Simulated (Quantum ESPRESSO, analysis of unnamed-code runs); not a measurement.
## LiF (Fm-3m):H_F (0), modes by finite differences (Quantum ESPRESSO)

Aim: the highest vibrational modes at H_F in LiF (Fm-3m), charge 0, from forces under small displacements. Model: a cell of 64 host atoms with 1 F taken out and 1 H put in.

Method: Quantum ESPRESSO plane-wave DFT, LDA, GBRV 1.5 LDA potentials; relaxation and finite-displacement force constants of a defect supercell, in Quantum ESPRESSO 7.5.

## (1) The starting structure

The cell holds 64 atoms: 32 Li, 31 F and 1 H. Its edges and angles: a = 7.824 Å, b = 7.824 Å, c = 7.824 Å, α = 90.0°, β = 90.0°, γ = 90.0°. It derives from LiF. Nearest the centre at fractional (0.250, 0.500, 0.500): H31 at 0.01 Å, Li12 at 1.94 Å, Li27 at 1.95 Å, Li57 at 1.96 Å, Li19 at 1.96 Å, Li28 at 1.96 Å, Li25 at 1.96 Å, F53 at 2.73 Å.

The host's cell was relaxed beforehand at this level; the supercell's shortest repeat is 7.8 Å, and it is sampled at the zone centre.

## (2) Relaxation

Harmonic modes want a structure without forces; the start is slightly displaced and has no symmetry.

File pw.in:

```
&CONTROL
  calculation = 'relax'
  prefix = 'pwscf'
  outdir = './tmp'
  pseudo_dir = './pseudo'
  tprnfor = .true.
  disk_io = 'low'
  nstep = 90
  forc_conv_thr = 0.00047
  etot_conv_thr = 0.0001
/
&SYSTEM
  ibrav = 0
  nat = 64
  ntyp = 3
  ecutwfc = 45
  ecutrho = 360
  nbnd = 165
  occupations = 'smearing'
  smearing = 'fd'
  degauss = 0.00073499
  nosym = .true.
/
&ELECTRONS
  conv_thr = 6d-08
  electron_maxstep = 100
  mixing_beta = 0.5
/
&IONS
  ion_dynamics = 'bfgs'
/
ATOMIC_SPECIES
Li     6.9400 li_lda_v1.4.uspp.F.UPF
F     18.9984 f_lda_v1.4.uspp.F.UPF
H      1.0080 h_lda_v1.4.uspp.F.UPF
CELL_PARAMETERS angstrom
   7.8237856967    0.0000000000    0.0000000000
   0.0000000000    7.8237856967    0.0000000000
   0.0000000000    0.0000000000    7.8237856967
ATOMIC_POSITIONS crystal
Li     0.0000023585    0.0005727640   -0.0005255854
Li    -0.0017074698    0.2491282913    0.2480987851
Li     0.2501153091    0.0025695014    0.2490563267
Li     0.2488104066    0.2509391401    0.0006842346
F      0.0002021034   -0.0017839216    0.2499439175
F      0.0013330564    0.2474228310   -0.0008773549
F      0.2463549179   -0.0024723410   -0.0035310305
F      0.2495492761    0.2475700130    0.2505200763
Li     0.0003005280   -0.0003583897    0.4951747917
Li    -0.0010327984    0.2499070125    0.7502172394
Li     0.2470663772   -0.0009159631    0.7481239534
Li     0.2484492726    0.2520339871    0.4984517699
F     -0.0000623516    0.0016955792    0.7488811035
F     -0.0002141584    0.2502117852    0.5001222844
F      0.2476512857    0.0001459784    0.5026051776
F      0.2470337671    0.2516476346    0.7502288292
Li    -0.0012298466    0.5038352595    0.0014614275
Li    -0.0022993132    0.7501428648    0.2511056468
Li     0.2496380612    0.5013092963    0.2498724710
Li     0.2512792673    0.7527579793   -0.0012954002
F      0.0003894635    0.4991117326    0.2502440029
F     -0.0022761255    0.7488893454   -0.0003761529
F      0.2517231374    0.5021956545   -0.0025375078
F      0.2484764875    0.7512402629    0.2461800722
Li    -0.0008880034    0.4998134785    0.5024099874
Li     0.0013217461    0.7493726565    0.7492933551
Li     0.2495203178    0.5029209569    0.7491793776
Li     0.2494177747    0.7506759945    0.4997684552
F     -0.0003782393    0.4978640766    0.7499779107
F     -0.0008504474    0.7522357357    0.5012521211
H      0.2499537111    0.5012814404    0.4993483918
F      0.2520171687    0.7499896478    0.7511184784
Li     0.4975250602    0.0006646655   -0.0032366763
Li     0.4960978054    0.2494162477    0.2482746314
Li     0.7503145270    0.0043037157    0.2484053950
Li     0.7488037564    0.2503938067    0.0009452201
F      0.4996617889   -0.0003948159    0.2513467834
F      0.5009967827    0.2480182052   -0.0001518088
F      0.7500676530   -0.0020216900    0.0004981714
F      0.7483550997    0.2518636759    0.2503695383
Li     0.5001712211   -0.0011331375    0.4997725976
Li     0.4961698600    0.2478308312    0.7506956475
Li     0.7459190465    0.0016231436    0.7466523307
Li     0.7514508421    0.2483789874    0.5014935054
F      0.5002510636   -0.0029464667    0.7523949060
F      0.5027640848    0.2498738368    0.4994748394
F      0.7496934982   -0.0018695917    0.5021062440
F      0.7489591511    0.2499018562    0.7484790680
Li     0.4987996736    0.4975503065    0.0024100915
Li     0.4997045786    0.7518518943    0.2500255463
Li     0.7486686684    0.4993736691    0.2489259080
Li     0.7500152594    0.7492805270   -0.0005750190
F      0.4973569547    0.4984530904    0.2531712095
F      0.4987130913    0.7479790593    0.0006467323
F      0.7526980651    0.4972123004   -0.0003997844
F      0.7487882096    0.7466237199    0.2514090238
Li     0.4999550526    0.5001369705    0.4985576456
Li     0.5008719260    0.7489660427    0.7497260216
Li     0.7478752087    0.4976684508    0.7525605223
Li     0.7490277634    0.7505592185    0.4999352160
F      0.4991542230    0.4990261218    0.7512080135
F      0.4994212502    0.7497096476    0.5000426038
F      0.7522556376    0.5013046963    0.5007335329
F      0.7489195038    0.7473504475    0.7518204677
K_POINTS gamma
```

Command:

```bash
> OMP_NUM_THREADS=1 mpirun -n 4 pw.x -in pw.in > pw.out
```

Output:

```text
[shortened: banners, details of potentials and solvers, and blank lines are left out]
     gamma-point specific algorithms are used
     one sub-group per band group will be used
     scalapack distributed-memory algorithm (size of sub-group:  2*  2 procs)
     bravais-lattice index     =            0
     lattice parameter (alat)  =      14.7848  a.u.
     unit-cell volume          =    3231.8220 (a.u.)^3
     number of atoms/cell      =           64
     number of atomic types    =            3
     number of electrons       =       314.00
     number of Kohn-Sham states=          165
     kinetic-energy cutoff     =      45.0000  Ry
     charge density cutoff     =     360.0000  Ry
     scf convergence threshold =      6.0E-08
     mixing beta               =       0.5000
     number of iterations used =            8  plain     mixing
     energy convergence thresh.=      1.0E-04
     force convergence thresh. =      4.7E-04
     Exchange-correlation=  SLA  PZ   NOGX NOGC
                           (   1   1   0   0   0   0   0)
     nstep                     =           90
     crystal axes: (cart. coord. in units of alat)
               a(1) = (   1.000000   0.000000   0.000000 )
               a(2) = (   0.000000   1.000000   0.000000 )
               a(3) = (   0.000000   0.000000   1.000000 )
     PseudoPot. # 1 for Li read from file:
     li_lda_v1.4.uspp.F.UPF
     Pseudo is Ultrasoft, Zval =  3.0
     PseudoPot. # 2 for F  read from file:
     f_lda_v1.4.uspp.F.UPF
     Pseudo is Ultrasoft, Zval =  7.0
     PseudoPot. # 3 for H  read from file:
     h_lda_v1.4.uspp.F.UPF
     Pseudo is Ultrasoft, Zval =  1.0
     atomic species   valence    mass     pseudopotential
     Li                3.00     6.94000     Li( 1.00)
     F                 7.00    18.99840     F ( 1.00)
     H                 1.00     1.00800     H ( 1.00)
     No symmetry found
     site n.     atom                  positions (alat units)
         1        Li     tau(   1) = (   0.0000024   0.0005728  -0.0005256  )
         2        Li     tau(   2) = (  -0.0017075   0.2491283   0.2480988  )
         3        Li     tau(   3) = (   0.2501153   0.0025695   0.2490563  )
         4        Li     tau(   4) = (   0.2488104   0.2509391   0.0006842  )
[...]
number of k points=     1  Fermi-Dirac smearing, width (Ry)=  0.0007
                       cart. coord. in units 2pi/alat
        k(    1) = (   0.0000000   0.0000000   0.0000000), wk =   2.0000000
     Dense  grid:   186287 G-vectors     FFT dimensions: (  90,  90,  90)
     Smooth grid:    65914 G-vectors     FFT dimensions: (  64,  64,  64)
     starting charge     299.5759, renormalised to     314.0000
     Self-consistent Calculation
     iteration #  1     ecut=    45.00 Ry     beta= 0.50
     total energy              =   -1972.68220285 Ry
     estimated scf accuracy    <       1.36403224 Ry
     iteration #  2     ecut=    45.00 Ry     beta= 0.50
     total energy              =   -1972.81454762 Ry
     estimated scf accuracy    <       0.15913744 Ry
     iteration #  3     ecut=    45.00 Ry     beta= 0.50
     total energy              =   -1972.81542286 Ry
     estimated scf accuracy    <       0.02482374 Ry
[...]
[... 54 further cycles ...]
[...]
estimated scf accuracy    <       0.00000022 Ry
     iteration #  3     ecut=    45.00 Ry     beta= 0.50
     total energy              =   -1972.82717940 Ry
     estimated scf accuracy    <       0.00000001 Ry
     iteration #  4     ecut=    45.00 Ry     beta= 0.50
     total energy              =   -1972.82717940 Ry
     estimated scf accuracy    <          1.7E-09 Ry
     iteration #  5     ecut=    45.00 Ry     beta= 0.50
     End of self-consistent calculation
          k = 0.0000 0.0000 0.0000 (  8260 PWs)   bands (ev):
   -38.4823 -38.4226 -38.4220 -38.4204 -38.4202 -38.4192 -38.4085 -38.3928
   -38.3919 -38.3915 -38.3899 -38.3897 -38.3894 -38.3889 -38.3875 -38.3861
   -38.3858 -38.3856 -38.3825 -38.3720 -38.3681 -38.3677 -38.3670 -38.3637
   -38.3632 -38.3622 -38.3478 -38.3374 -38.3368 -38.3352 -38.3251 -38.3237
[...]
the Fermi energy is     5.8805 ev
!    total energy              =   -1972.82717940 Ry
     estimated scf accuracy    <          1.2E-10 Ry
     smearing contrib. (-TS)   =       0.00000000 Ry
     internal energy E=F+TS    =   -1972.82717940 Ry
     The total energy is F=E-TS. E is the sum of the following terms:
     one-electron contribution =    -811.36111290 Ry
     hartree contribution      =     530.06540582 Ry
     xc contribution           =    -393.05418747 Ry
     ewald contribution        =   -1298.47728484 Ry
     convergence has been achieved in   5 iterations
     Forces acting on atoms (cartesian axes, Ry/au):
     atom    1 type  1   force =     0.00003757    0.00023502   -0.00006530
     atom    2 type  1   force =    -0.00026653   -0.00007402    0.00009748
     atom    3 type  1   force =     0.00014080   -0.00011882    0.00018499
     atom    4 type  1   force =    -0.00000688    0.00000518   -0.00002359
[...]
Total force =     0.002060     Total SCF correction =     0.000022
     Energy error            =      1.9E-05 Ry
     Gradient error          =      4.7E-04 Ry/Bohr
     number of scf cycles    =  12
     number of bfgs steps    =  11
     energy             old  =   -1972.8271607084 Ry
     energy             new  =   -1972.8271793987 Ry
     CASE: energy            _new < energy            _old
     new trust radius        =       0.0033933874 bohr
     new conv_thr            =       0.0000000006 Ry
ATOMIC_POSITIONS (crystal)
Li              -0.0007380533       -0.0003037299       -0.0003287307
Li              -0.0003989443        0.2502251859        0.2499637122
Li               0.2491876978        0.0000341546        0.2494271556
Li               0.2492320468        0.2498088152       -0.0002646266
[...]
Self-consistent Calculation
     iteration #  1     ecut=    45.00 Ry     beta= 0.50
     total energy              =   -1972.82719556 Ry
     estimated scf accuracy    <       0.00000418 Ry
     iteration #  2     ecut=    45.00 Ry     beta= 0.50
     total energy              =   -1972.82719573 Ry
     estimated scf accuracy    <       0.00000041 Ry
     iteration #  3     ecut=    45.00 Ry     beta= 0.50
     total energy              =   -1972.82719580 Ry
     estimated scf accuracy    <       0.00000002 Ry
     iteration #  4     ecut=    45.00 Ry     beta= 0.50
     total energy              =   -1972.82719580 Ry
     estimated scf accuracy    <          3.1E-09 Ry
     iteration #  5     ecut=    45.00 Ry     beta= 0.50
     End of self-consistent calculation
          k = 0.0000 0.0000 0.0000 (  8260 PWs)   bands (ev):
   -38.4822 -38.4224 -38.4220 -38.4200 -38.4199 -38.4195 -38.4082 -38.3923
   -38.3919 -38.3917 -38.3897 -38.3890 -38.3890 -38.3873 -38.3871 -38.3862
   -38.3862 -38.3859 -38.3845 -38.3717 -38.3680 -38.3679 -38.3676 -38.3633
   -38.3629 -38.3628 -38.3479 -38.3372 -38.3366 -38.3364 -38.3249 -38.3243
[...]
the Fermi energy is     5.8805 ev
!    total energy              =   -1972.82719580 Ry
     estimated scf accuracy    <          2.3E-10 Ry
     smearing contrib. (-TS)   =       0.00000000 Ry
     internal energy E=F+TS    =   -1972.82719580 Ry
     The total energy is F=E-TS. E is the sum of the following terms:
     one-electron contribution =    -811.36626493 Ry
     hartree contribution      =     530.06803846 Ry
     xc contribution           =    -393.05418472 Ry
     ewald contribution        =   -1298.47478461 Ry
     convergence has been achieved in   5 iterations
     Forces acting on atoms (cartesian axes, Ry/au):
     atom    1 type  1   force =    -0.00000501    0.00019266    0.00000490
     atom    2 type  1   force =    -0.00016874   -0.00008957    0.00000131
     atom    3 type  1   force =     0.00019220   -0.00006988    0.00023608
     atom    4 type  1   force =     0.00001335    0.00007244    0.00002838
[...]
Total force =     0.001507     Total SCF correction =     0.000032
     Energy error            =      1.6E-05 Ry
     Gradient error          =      3.4E-04 Ry/Bohr
     bfgs converged in  13 scf cycles and  12 bfgs steps
     (criteria: energy <  1.0E-04 Ry, force <  4.7E-04 Ry/Bohr)
     End of BFGS Geometry Optimization
     Final energy             =   -1972.8271958002 Ry
Begin final coordinates
ATOMIC_POSITIONS (crystal)
Li              -0.0007380533       -0.0003037299       -0.0003287307
Li              -0.0003989443        0.2502251859        0.2499637122
Li               0.2491876978        0.0000341546        0.2494271556
Li               0.2492320468        0.2498088152       -0.0002646266
[...]
End final coordinates
   JOB DONE.
```

The job ended after 91 s (4 MPI ranks of Arm Neoverse V1, shared host; peak memory 0.88 GiB).

Step by step:

```tsv
step	energy less that of the first step (eV)
0	0.0000
1	-0.0224
2	-0.0424
3	-0.0638
4	-0.0769
5	-0.0786
6	-0.0806
7	-0.0829
8	-0.0841
9	-0.0842
10	-0.0844
11	-0.0847
12	-0.0849
```

The atoms that moved most (Å):

```tsv
atom	dx	dy	dz	length
Li43	0.027	-0.016	0.025	0.040
F7	0.023	0.019	0.025	0.039
Li35	-0.008	-0.036	0.011	0.039
Li9	-0.009	0.003	0.035	0.036
Li17	0.005	-0.031	-0.012	0.033
F55	-0.026	0.019	0.004	0.033
F53	0.017	0.011	-0.025	0.032
F23	-0.018	-0.017	0.019	0.032
```

From the first step to the last the energy fell by 0.085 eV, and the largest move was 0.040 Å (Li43).

## (3) Displaced atoms

Forces at +u and −u give one row of force constants by a central difference; the threshold is tighter, since small differences of forces are read.

7 atoms, the light atom and those nearest to it (Li12, Li19, Li25, Li27, Li28, H31 and Li57) are moved by ±0.015 Å along x, y and z, one at a time: 42 runs. The first:

File pw.in:

```
&CONTROL
  calculation = 'scf'
  prefix = 'pwscf'
  outdir = './tmp'
  pseudo_dir = './pseudo'
  tprnfor = .true.
  disk_io = 'low'
/
&SYSTEM
  ibrav = 0
  nat = 64
  ntyp = 3
  ecutwfc = 45
  ecutrho = 360
  nbnd = 165
  occupations = 'smearing'
  smearing = 'fd'
  degauss = 0.00073499
  nosym = .true.
/
&ELECTRONS
  conv_thr = 1d-09
  electron_maxstep = 100
  mixing_beta = 0.5
  startingpot = 'file'
  startingwfc = 'file'
/
ATOMIC_SPECIES
Li     6.9400 li_lda_v1.4.uspp.F.UPF
F     18.9984 f_lda_v1.4.uspp.F.UPF
H      1.0080 h_lda_v1.4.uspp.F.UPF
CELL_PARAMETERS angstrom
   7.8237856967    0.0000000000    0.0000000000
   0.0000000000    7.8237856967    0.0000000000
   0.0000000000    0.0000000000    7.8237856967
ATOMIC_POSITIONS crystal
Li    -0.0007380533   -0.0003037299   -0.0003287307
Li    -0.0003989443    0.2502251859    0.2499637122
[... 9 atom lines left out ...]
Li     0.2512198043    0.2490844258    0.4996739798
[... 6 atom lines left out ...]
Li     0.2494091642    0.5002211537    0.2489209094
[... 7 atom lines left out ...]
Li     0.2494764582    0.5000531728    0.7509735932
Li     0.2495992265    0.7511478516    0.4997781588
[... 2 atom lines left out ...]
H      0.2495188292    0.5000870499    0.4999095844
[... 25 atom lines left out ...]
Li     0.5006226532    0.4997247420    0.5000455122
[... 6 atom lines left out ...]
F      0.7494111621    0.7495883157    0.7498758120
K_POINTS gamma
```

Output:

```text
[shortened: banners, details of potentials and solvers, and blank lines are left out]
[banner, memory and clock lines left out]
     gamma-point specific algorithms are used
     one sub-group per band group will be used
     bravais-lattice index     =            0
     lattice parameter (alat)  =      14.7848  a.u.
     unit-cell volume          =    3231.8220 (a.u.)^3
     number of atoms/cell      =           64
     number of atomic types    =            3
     number of electrons       =       314.00
     number of Kohn-Sham states=          165
     kinetic-energy cutoff     =      45.0000  Ry
     charge density cutoff     =     360.0000  Ry
     scf convergence threshold =      1.0E-09
     mixing beta               =       0.5000
     number of iterations used =            8  plain     mixing
     Exchange-correlation=  SLA  PZ   NOGX NOGC
                           (   1   1   0   0   0   0   0)
     crystal axes: (cart. coord. in units of alat)
[...]
The initial density is read from file :
     ./tmp/pwscf.save/charge-density
     Self-consistent Calculation
     iteration #  1     ecut=    45.00 Ry     beta= 0.50
     total energy              =   -1972.82760295 Ry
     estimated scf accuracy    <       0.00784259 Ry
     iteration #  2     ecut=    45.00 Ry     beta= 0.50
[...]
total energy              =   -1972.82716062 Ry
     estimated scf accuracy    <          2.9E-09 Ry
     iteration #  8     ecut=    45.00 Ry     beta= 0.50
[...]
k = 0.0000 0.0000 0.0000 (  8260 PWs)   bands (ev):
   -38.4824 -38.4234 -38.4220 -38.4213 -38.4202 -38.4182 -38.4083 -38.3932
[...]
the Fermi energy is     5.8805 ev
!    total energy              =   -1972.82716062 Ry
     estimated scf accuracy    <          5.9E-10 Ry
[...]
convergence has been achieved in   8 iterations
     Forces acting on atoms (cartesian axes, Ry/au):
     atom    1 type  1   force =    -0.00000579    0.00019635    0.00000451
[...]
Total force =     0.003310     Total SCF correction =     0.000032
```

Wall time 8.5 s (4 MPI ranks); peak memory 0.88 GiB; 34 s of CPU time.

Force on H31 when it is itself moved (eV/Å):

```tsv
move	Fx	Fy	Fz
−x	0.0538	-0.0015	0.0001
+x	-0.0590	-0.0015	0.0001
−y	-0.0026	0.0549	0.0001
+y	-0.0026	-0.0580	0.0001
−z	-0.0026	-0.0015	0.0566
+z	-0.0026	-0.0015	-0.0563
```

The 42 runs took 5.9 min together.

## (4) The modes

The force constants among the moved atoms are symmetrised, corrected on the diagonal by the sum over all atoms, weighted by the masses and diagonalised.

Frequencies (cm⁻¹): 350, 351, 351, 352, 352, 352, 387, 388, 399, 399, 399, 439, 439, 439, 467, 467, 468, 522, 1012, 1013, 1013.

The highest, neighbours within 1.3 cm⁻¹ together:

```tsv
mode (cm⁻¹)	modes	mostly on	share
1013	3	H31	0.99
522	1	6 Li atoms	1.00
467	3	6 Li atoms	1.00
439	3	6 Li atoms	0.99
```

With one mass changed (modes that lie mostly on that atom and can be followed):

```tsv
atom	new mass (u)	mode (cm⁻¹)	with the new mass (cm⁻¹)	old over new
H31	2.014	1013	722	1.403
H31	2.014	1013	722	1.403
H31	2.014	1012	722	1.403
```

## (5) What came out

```json
{
  "atoms displaced": "7",
  "highest modes": "1013 (3 modes), 522, 467 (3 modes), 439 (3 modes) cm⁻¹",
  "highest mode lies on": "H31, share 0.99"
}
```

The highest mode lies at 1013 cm⁻¹, with a share of 0.99 on H31. In the relaxed cell the nearest neighbours of H31 are Li19 at 1.96 Å, Li12 at 1.96 Å and Li25 at 1.96 Å. Whether the electrons beyond those of H⁺ bind to the hydrogen or fill the cell's lowest conduction state wasn't tested here. A mass of 2.01 u on H31 moves the 1013 cm⁻¹ mode to 722 cm⁻¹, a ratio of 1.403 against 1.414 for the atom alone on a fixed wall. The host's spectrum isn't part of this session; modes inside it are discrete here only because the other atoms are held. The runs told in this session's steps took 7.5 min of wall time together, on 4 MPI ranks. Limits: harmonic modes at zero temperature, one cell at the zone centre, and LDA's own bond lengths, which move frequencies by a few per cent; hydrogen in a bridge or a short hydrogen bond is strongly anharmonic, and modes on the outer displaced atoms depend on the cut.

[Logs are printed without paths, hosts, clocks, repeated set-up lines and the standing remarks that a program may print on its own settings, such as how far it seeks lower states.]

[Hosts, paths, dates, database ids (printed as entryN), source tags and the programs' standing remarks are cut or masked in the printed files.]
